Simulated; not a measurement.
**Phonon-limited resistivity of TiZnPd in the AlB2 type**

How good a conductor is TiZnPd in the AlB2 type when only phonons scatter, and how much computing does the answer need?

Method: DFT PBE, scalar-relativistic, plane waves, PAW; PAW set soft_1.

Report form: the programs' logs are mostly left out.

The structure was built from a prototype and need not be the compound's stable phase.

### 1. Set-up

The structure is hexagonal, space group P-6m2 (No. 187). The conventional cell has a = 3.738 Å, b = 3.738 Å, c = 3.925 Å, α = 90.00°, β = 90.00°, γ = 120.00°. Nearest to Ti lie 6 Zn at 2.92 Å and 6 Pd at 2.92 Å. Zn has 3 Pd at 2.16 Å and 6 Ti at 2.92 Å nearest. Nearest to Pd lie 3 Zn at 2.16 Å and 6 Ti at 2.92 Å. Farther neighbours are not listed.

### 2. Rough relaxation

Large forces or a large pressure at the start call for a first relaxation with loose thresholds.

Contents of input.yaml:

```yaml
crystal:
  lattice:
    - [3.73803, 0.0, 0.0]
    - [-1.86901, 3.23723, 0.0]
    - [0.0, 0.0, 3.92493]
  atoms:
    - { symbol: Ti, position: [0.0, 0.0, 0.0] }
    - { symbol: Zn, position: [0.33333333, 0.66666667, 0.5] }
    - { symbol: Pd, position: [0.66666667, 0.33333333, 0.5] }
kpoints:
  mp_grid: { grid: [6, 6, 6] }
hamiltonian:
  xc: pbe
  pseudopotentials: { kind: paw, paw: { folder: soft_1 } }
scf:
  occupations: { method: gaussian, width: 0.1 }
output:
  forces: true
  stress: true
  eigenvalues: true
relax:
  adjacent_minimum: "off"
  f_tol: 0.05
  max_steps: 80
  cell: { stress_tol: 0.5 }
```

Started as:

```
$ dft run input.yaml --threads 4 --pin off --max-ram 12288MiB --backend cpu --events-out ev --progress --plain --runs-dir out
```

It took 17 s on 4 threads of Arm Neoverse V1, shared host; peak memory 0.41 GiB; 63 s of CPU time.

The steps of the relaxation:

```tsv
step	energy less that of the first step (eV)	largest force component (eV/Å)	pressure (GPa)	volume (Å³)
1	0.0000	0.0000	26.25	47.50
2	-0.9515	0.0000	7.99	51.15
3	-1.4602	0.0000	2.51	51.36
4	-1.8274	0.0000	0.35	50.56
5	-2.1214	0.0000	-0.11	49.22
6	-2.3719	0.0000	-0.01	47.67
7	-2.5976	0.0000	1.15	45.96
8	-2.7000	0.0000	2.45	44.51
9	-2.7060	0.0000	-0.93	45.53
10	-2.7069	0.0000	0.04	45.24
11*	-2.7505	0.0000	1.83	45.24
12	-2.7556	0.0000	0.28	45.70
13*	-2.7558	0.0000	0.28	45.70
```

Relaxation steps marked * repeat the geometry before them on a plane-wave basis chosen anew for their cell, so energy and pressure can jump there.

Forces are held to the 12 operations that the run works with; a distortion that breaks them can't arise in this run.

```tsv
cell as run	before	after	change
a (Å)	3.738	4.399	+17.7 %
b (Å)	3.738	4.399	+17.7 %
c (Å)	3.925	2.727	-30.5 %
volume (Å³/atom)	15.83	15.23	-3.8 %
```

The relaxed structure:

```xyz
3
Lattice="4.3987 0.0000 0.0000 -2.1993 3.8094 0.0000 0.0000 0.0000 2.7273" Properties=species:S:1:pos:R:3 pbc="T T T"
Ti    0.0000    0.0000    0.0000
Zn    0.0000    2.5396    1.3636
Pd    2.1993    1.2698    1.3636
```

Numbers from this step:

* pressure: 0.2766 GPa
* volume per atom: 15.23 Å³/atom
* metallic on mesh: yes
* gap on the k-mesh: 0 eV

The largest force is now zero by symmetry and the largest stress component 0.34 GPa.

### 3. Relaxation

The structure is brought to rest under this functional.

input.yaml, the sections that differ from step 2:

```yaml
crystal:
  lattice:
    - [4.3986601806, -3.3969e-06, 0.0]
    - [-2.1993271485, 3.8093531575, 0.0]
    - [0.0, 0.0, 2.727286783]
  atoms:
    - { symbol: Ti, position: [0.0, 0.0, 0.0] }
    - { symbol: Zn, position: [0.3333333333, 0.6666666667, 0.5] }
    - { symbol: Pd, position: [0.6666666667, 0.3333333333, 0.5] }
kpoints:
  mp_grid: { grid: [9, 9, 10] }
relax:
  adjacent_minimum: "off"
  f_tol: 0.005
  max_steps: 80
  cell: { stress_tol: 0.05 }
# hamiltonian, scf, output: as in step 2
```

Run time: 12 s. Hardware: 4 threads; peak memory 0.47 GiB; 44 s of CPU time.

The steps of the relaxation:

```tsv
step	energy less that of the first step (eV)	largest force component (eV/Å)	pressure (GPa)	volume (Å³)
1	0.0000	0.0000	0.23	45.70
2	-0.0004	0.0000	-0.07	45.78
3	-0.0004	0.0000	0.02	45.75
4	-0.0004	0.0000	0.02	45.75
```

The log counts 1 steps on a newly chosen plane-wave basis, not all of them marked here; energy and pressure can jump at such steps.

```tsv
conventional cell, symmetrised	before	after	change
a (Å)	4.399	4.407	+0.2 %
b (Å)	4.399	4.407	+0.2 %
c (Å)	2.727	2.720	-0.3 %
volume (Å³/atom)	15.23	15.25	+0.1 %
```

The relaxed structure:

```
Ti Zn Pd
1.0
     4.40666    0.00000    0.00000
    -2.20333    3.81628    0.00000
     0.00000    0.00000    2.72028
Ti Zn Pd
1 1 1
Direct
  0.00000 0.00000 0.00000
  0.33333 0.66667 0.50000
  0.66667 0.33333 0.50000
```

Numbers from this step:

```
pressure        : 0.02213 GPa
volume per atom : 15.25 Å³/atom
```

The largest force is now zero by symmetry and the largest stress component 0.035 GPa.

### 4. Tight relaxation

No force is left; the cell is relaxed once more with another smearing and tight thresholds.

input.yaml, the sections that differ from step 3:

```yaml
crystal:
  lattice:
    - [4.4066604078, -3.4031e-06, 0.0]
    - [-2.2033272568, 3.8162815605, 0.0]
    - [0.0, 0.0, 2.7202762574]
  atoms:
    - { symbol: Ti, position: [0.0, 0.0, 0.0] }
    - { symbol: Zn, position: [0.3333333333, 0.6666666667, 0.5] }
    - { symbol: Pd, position: [0.6666666667, 0.3333333333, 0.5] }
kpoints:
  mp_grid: { grid: [9, 9, 12] }
scf:
  occupations: { method: methfessel_paxton, width: 0.2 }
relax:
  adjacent_minimum: "off"
  f_tol: 0.001
  max_steps: 60
  cell: { stress_tol: 0.01 }
# hamiltonian, output: as in step 3
```

The job ended after 13 s (4 threads; peak memory 0.48 GiB).

Little changed from the start: no atom moved by 0.005 Å and no cell edge by 0.1 %.

This step gave:

- pressure: 0.003637 GPa

The largest force is now zero by symmetry and the largest stress component 0.0043 GPa, small enough for phonons.

### 5. Lattice stability: q 2×2×2, k 4×4×6

Couplings are defined for a stable lattice alone, so phonons come first.

Contents of input.yaml:

```yaml
crystal:
  lattice:
    - [4.4050467892, -3.4018e-06, 0.0]
    - [-2.2025204485, 3.8148841252, 0.0]
    - [0.0, 0.0, 2.7228556524]
  atoms:
    - { symbol: Ti, position: [0.0, 0.0, 0.0] }
    - { symbol: Zn, position: [0.3333333333, 0.6666666667, 0.5] }
    - { symbol: Pd, position: [0.6666666667, 0.3333333333, 0.5] }
kpoints:
  mp_grid: { grid: [4, 4, 6] }
hamiltonian:
  xc: pbe
  pseudopotentials: { kind: paw, paw: { folder: soft_1 } }
scf:
  occupations: { method: methfessel_paxton, width: 0.2 }
output:
  eigenvalues: true
phonons:
  method: dfpt
  qmesh: [2, 2, 2]
  temperatures: { t_max: 1000, t_step: 50 }
  qpath:
    path:
      - [[0.0, 0.0, 0.0], [0.5, 0.0, 0.0], [0.33333333, 0.33333333, 0.0], [0.0, 0.0, 0.0], [0.0, 0.0, 0.5], [0.5, 0.0, 0.5], [0.33333333, 0.33333333, 0.5], [0.0, 0.0, 0.5]]
      - [[0.5, 0.0, 0.5], [0.5, 0.0, 0.0]]
      - [[0.33333333, 0.33333333, 0.5], [0.33333333, 0.33333333, 0.0]]
    npoints: 10
```

Elapsed: 44 s, on 4 threads; peak memory 0.55 GiB; 2.8 min of CPU time.

Numbers from this step:

```
share of imaginary modes in the plain interpolation between solved wavevectors : 0.0275
highest frequency, solved or plainly interpolated                              : 270.7 cm⁻¹
```

Solved on the 2×2×2 mesh alone; all other wavevectors are interpolated. The phonon branches at the labelled points (cm⁻¹):

```tsv
point	branch 1	branch 2	branch 3	branch 4	branch 5	branch 6	branch 7	branch 8	branch 9
Γ	0	0	0	21	144	159	159	223	223
halfway	30	49	59	102	139	141	152	223	236
M	40	74	83	110	134	148	164	212	247
halfway	41	79	80	113	131	137	175	219	242
K	43	79	84	117	127	128	185	230	231
halfway	33	56	64	114	139	141	146	226	236
Γ	0	0	0	21	144	159	159	223	223
halfway	-48	-48	105	114	114	146	160	222	222
A	-109	-109	85	85	158	161	208	223	223
halfway	-62	-38	83	114	166	202	213	224	225
L	49	82	94	144	174	198	220	226	260
halfway	60	83	95	147	178	196	220	225	265
H	70	84	97	152	182	193	220	225	271
halfway	-44	30	83	121	169	205	214	222	234
A	-109	-109	85	85	158	161	208	223	223
jump to L	49	82	94	144	174	198	220	226	260
halfway	72	81	128	134	144	175	192	218	235
M	40	74	83	110	134	148	164	212	247
jump to H	70	84	97	152	182	193	220	225	271
halfway	80	90	99	143	162	175	205	213	235
K	43	79	84	117	127	128	185	230	231
```

Lowest modes at the softest wavevector of the mesh. Modes at q = (0.000, 0.000, 0.500), with each element's share of the kinetic energy (negative means imaginary):

```tsv
mode	frequency (cm⁻¹)	Ti %	Zn %	Pd %
1	-108.8	100	0	0
2	-108.8	100	0	0
3	85.0	0	32	68
4	85.0	0	32	68
5	158.1	100	0	0
6	160.8	0	100	0
```

Displacements in mode 2 (-108.8 cm⁻¹), the largest set to 1, in the home cell:
```
Ti1 -0.54  1.00  0.00
Zn2  0.00  0.00  0.00
Pd3  0.00  0.00  0.00
```

Displacements in mode 6 (160.8 cm⁻¹), the largest set to 1, in the home cell:
```
Ti1  0.00  0.00  0.00
Zn2  0.00  0.00  1.00
Pd3  0.00  0.00 -0.03
```

Among the solved wavevectors the lowest mode, translations apart, is -109 cm⁻¹, imaginary.

### 6. Phonons by linear response: q 3×3×3, k 6×6×9

An imaginary mode on so few k-points may come from the sampling, so the phonons are repeated with another q and k mesh.

Changes to input.yaml since step 5:

```diff
@@ -10,3 +10,3 @@
 kpoints:
-  mp_grid: { grid: [4, 4, 6] }
+  mp_grid: { grid: [6, 6, 9] }
 hamiltonian:
@@ -20,3 +20,3 @@
   method: dfpt
-  qmesh: [2, 2, 2]
+  qmesh: [3, 3, 3]
   temperatures: { t_max: 1000, t_step: 50 }
```

The job ended after 4.4 min (4 threads; peak memory 1.3 GiB; 17 min of CPU time).

Numbers from this step:

```yaml
zero_point_energy: 0.08774 eV/cell
share_of_imaginary_modes_in_the_plain_interpolation_between_solved_wavevectors: 0
highest_frequency_solved_or_plainly_interpolated: 249.9 cm⁻¹
debye_temperature_second_moment: 310 K
```

Solved on the 3×3×3 mesh alone; all other wavevectors are interpolated. Phonon branches along the path, in cm⁻¹:

```tsv
point	branch 1	branch 2	branch 3	branch 4	branch 5	branch 6	branch 7	branch 8	branch 9
Γ	0	0	0	59	156	201	201	229	229
halfway	32	58	58	109	151	172	176	229	242
M	28	75	89	131	146	149	174	216	250
halfway	36	78	87	130	138	144	179	224	246
K	41	82	88	127	129	143	184	233	240
halfway	34	61	63	122	149	166	169	231	241
Γ	0	0	0	59	156	201	201	229	229
halfway	55	55	122	155	179	188	188	226	226
A	72	72	156	179	179	210	212	220	220
halfway	76	106	130	170	177	199	222	223	227
L	77	112	142	169	180	181	224	227	234
halfway	83	115	145	165	184	188	211	226	243
H	88	118	149	164	189	195	200	225	248
halfway	78	113	125	168	180	199	216	224	233
A	72	72	156	179	179	210	212	220	220
jump to L	77	112	142	169	180	181	224	227	234
halfway	83	102	134	148	160	170	191	218	237
M	28	75	89	131	146	149	174	216	250
jump to H	88	118	149	164	189	195	200	225	248
halfway	87	104	131	143	162	180	185	226	236
K	41	82	88	127	129	143	184	233	240
```

Lowest modes at the softest wavevector of the mesh. Modes at q = (0.000, 0.333, 0.000), with each element's share of the kinetic energy:

```tsv
mode	frequency (cm⁻¹)	Ti %	Zn %	Pd %
1	30.1	3	2	95
2	65.1	14	82	4
3	73.1	12	32	56
4	130.4	0	22	78
5	148.2	84	15	1
6	162.9	75	19	6
```

Displacements in mode 1 (30.1 cm⁻¹), the largest set to 1, in the home cell (x, y, z of the real part, then of the imaginary part):
```
Ti1  0.00  0.00  0.24  0.00  0.00  0.03
Zn2  0.00  0.00 -0.14  0.00  0.00  0.15
Pd3  0.00  0.00  1.00  0.00  0.00  0.01
```

Displacements in mode 6 (162.9 cm⁻¹), the largest set to 1, in the home cell (x, y, z of the real part, then of the imaginary part):
```
Ti1  0.00  1.00  0.00  0.00  0.00  0.00
Zn2  0.00  0.43  0.00  0.00  0.02  0.00
Pd3  0.00 -0.05  0.00  0.00  0.18  0.00
```

Among the solved wavevectors the lowest mode, translations apart, is 30.1 cm⁻¹, so these are real on this k mesh. This mesh lacks the wavevector at which the coarser one was unstable.

### 7. Electron–phonon run: q 3×3×3, k 6×6×9, scattering 8×8×12

Phonons, couplings and the Boltzmann equation in one run.

Changes to input.yaml since step 6:

```diff
@@ -28 +28,5 @@
     npoints: 10
+  electrical_resistivity:
+    mesh: [8, 8, 12]
+    temperatures: [20.0, 50.0, 77.0, 100.0, 150.0, 200.0, 300.0, 400.0, 600.0, 800.0]
+  superconductivity: { mesh: [8, 8, 12] }
```

The job ended after 17 min (4 threads; peak memory 6.3 GiB; 65 min of CPU time).

Numbers from this step:

* resistivity at 300 K: 31.85 μΩ cm, mean of the axes
* coupling constant λ: 0.5032
* density of states at the Fermi level: 1.044 states/eV a spin and cell
* log mean phonon energy ħω_log: 15.46 meV
* transport coupling constant λ_tr: 0.5241, 0.5241, 0.6028 (xx, yy, zz)
* Drude plasma energy: 4.051, 4.051, 5.476 eV (xx, yy, zz)
* resistivity times mean free path: 13.49, 13.49, 7.059 × 10⁻¹⁶ Ω m² (xx, yy, zz)
* second-moment phonon energy ħω₂: 18.01 meV

Solved on the 3×3×3 mesh alone; all other wavevectors are interpolated. The phonon branches at the labelled points (cm⁻¹):

(Unchanged from step 6.)

The Eliashberg function α²F has structure finer than the step of the table below, so its rows give means over 1 meV, whole bins alone (the curve runs from 0.125 to 31.8 meV). Peaks (meV: height): α²F 10.1: 0.308, 13.6: 0.244, 16.3: 0.318, 19.8: 0.644, 22.8: 0.363, 27.3: 0.269; α²F tr 10.1: 0.315, 13.6: 0.322, 16.3: 0.396, 19.8: 0.715, 27.3: 0.321.

The Eliashberg function α²F by phonon energy; means over each step:

```tsv
phonon energy (meV)	α²F	α²F tr
1	2.5e-5	0
2	3.0e-4	1.1e-4
3	0.00134	6.5e-4
4	0.0119	0.00918
5	0.0223	0.0180
6	0.0234	0.0190
7	0.0309	0.0255
8	0.0449	0.0407
9	0.0852	0.0847
10	0.205	0.207
11	0.0654	0.0681
12	0.0685	0.0812
13	0.171	0.221
14	0.219	0.279
15	0.172	0.197
16	0.184	0.218
17	0.135	0.151
18	0.150	0.160
19	0.363	0.403
20	0.592	0.638
21	0.339	0.392
22	0.299	0.349
23	0.275	0.280
24	0.128	0.144
25	0.0819	0.0914
26	0.0581	0.0592
27	0.150	0.173
28	0.179	0.186
29	0.0895	0.100
30	0.0779	0.0916
31	0.0368	0.0421
```

Resistivity, by row:

```tsv
T (K)	ρ_xx (μΩ cm)	ρ_yy	ρ_zz	ρ by Ziman's lowest order, mean	ρ by relaxation times, mean	within 2 % of the coarser mesh
20	0.0842	0.0842	0.02465	0.1157	0.07758	no
50	1.893	1.893	0.8988	2.019	1.579	no
77	5.361	5.361	2.888	5.179	4.432	no
100	8.748	8.748	4.946	8.143	7.254	no
150	16.06	16.06	9.431	14.58	13.4	no
200	23.06	23.06	13.76	20.88	19.32	no
300	36.65	36.65	22.24	33.37	30.81	no
400	50.15	50.15	30.68	46	42.23	no
600	77.52	77.52	47.62	71.97	65.28	no
800	105.6	105.6	64.55	98.76	88.78	no
```

Some points of the scattering mesh along the symmetry lines, up to three branches each (those of largest λ), at most 39 rows; the frequencies are those of the scattering step, which can differ from the solved and plainly interpolated ones; single rows converge slowly. Mode couplings:

```tsv
q1	q2	q3	branch	ħω (meV)	λ_q	half width (meV)
0.25	0.25	0	1	4.22	0.229	0.0134
0.25	0.25	0	4	16.57	0.0746	0.0672
0.25	0.25	0	7	21.59	0.0481	0.0736
0	0	0.3333	4	20.94	0.133	0.191
0	0	0.3333	6	22.7	0.267	0.452
0	0	0.3333	7	23.52	0.145	0.264
0.375	0	0.5	1	10.06	0.0496	0.0165
0.375	0	0.5	2	13.87	0.213	0.134
0.375	0	0.5	4	20.11	0.192	0.255
0.5	0	0.5	1	10.18	0.0464	0.0158
0.5	0	0.5	2	14.58	0.147	0.103
0.5	0	0.5	4	20.76	0.162	0.229
0.5	0	0	1	3.5	0.51	0.0205
0.5	0	0	4	16.17	0.102	0.0876
0.5	0	0	7	21.19	0.0686	0.101
```

The Eliashberg function α²F has structure finer than the step of the table below, so its rows give means over 1 meV, whole bins alone (the curve runs from 0.125 to 31.8 meV). Peaks (meV: height): α²F 10.1: 0.308, 16.3: 0.318, 19.8: 0.644, 22.8: 0.363; Ti 13.6: 0.107, 20.1: 0.496, 22.8: 0.233; Zn 10.1: 0.110, 13.8: 0.115, 16.3: 0.0769, 27.3: 0.142; Pd 10.1: 0.190, 16.3: 0.171, 19.8: 0.102, 22.8: 0.0813.

The Eliashberg function α²F by phonon energy; means over each step:

```tsv
phonon energy (meV)	α²F	Ti	Zn	Pd
1	2.5e-5	0	0	6.4e-6
2	3.0e-4	5.7e-5	8.2e-5	1.8e-4
3	0.00134	2.5e-4	3.5e-4	7.5e-4
4	0.0119	6.6e-4	9.4e-4	0.0103
5	0.0223	0.00105	0.00171	0.0196
6	0.0234	0.00145	0.00297	0.0191
7	0.0309	0.00277	0.00799	0.0202
8	0.0449	0.00412	0.0138	0.0270
9	0.0852	0.00585	0.0290	0.0503
10	0.205	0.00727	0.0758	0.122
11	0.0654	0.00628	0.0322	0.0268
12	0.0685	0.0129	0.0359	0.0196
13	0.171	0.0684	0.0768	0.0262
14	0.219	0.0915	0.100	0.0268
15	0.172	0.0575	0.0654	0.0491
16	0.184	0.0447	0.0529	0.0864
17	0.135	0.0398	0.0293	0.0656
18	0.150	0.0792	0.0199	0.0510
19	0.363	0.263	0.0315	0.0692
20	0.592	0.451	0.0558	0.0847
21	0.339	0.230	0.0610	0.0480
22	0.299	0.185	0.0536	0.0601
23	0.275	0.171	0.0418	0.0625
24	0.128	0.0688	0.0252	0.0340
25	0.0819	0.0326	0.0179	0.0314
26	0.0581	0.0203	0.0116	0.0263
27	0.150	0.0442	0.0659	0.0400
28	0.179	0.0488	0.0816	0.0485
29	0.0895	0.0347	0.0394	0.0154
30	0.0779	0.0383	0.0293	0.0103
31	0.0368	0.0258	0.00841	0.00261
```

λ by element:

```tsv
share in the modes' patterns	λ
Ti	0.2094
Zn	0.1323
Pd	0.1615
```

[end of part 1 of 2]

[Logs are printed without paths, hosts, clocks, repeated set-up lines and the standing remarks that a program may print on its own settings, such as how far it seeks lower states.]

[Hosts, paths, dates, database ids (printed as entryN), source tags and the programs' standing remarks are cut or masked in the printed files.]
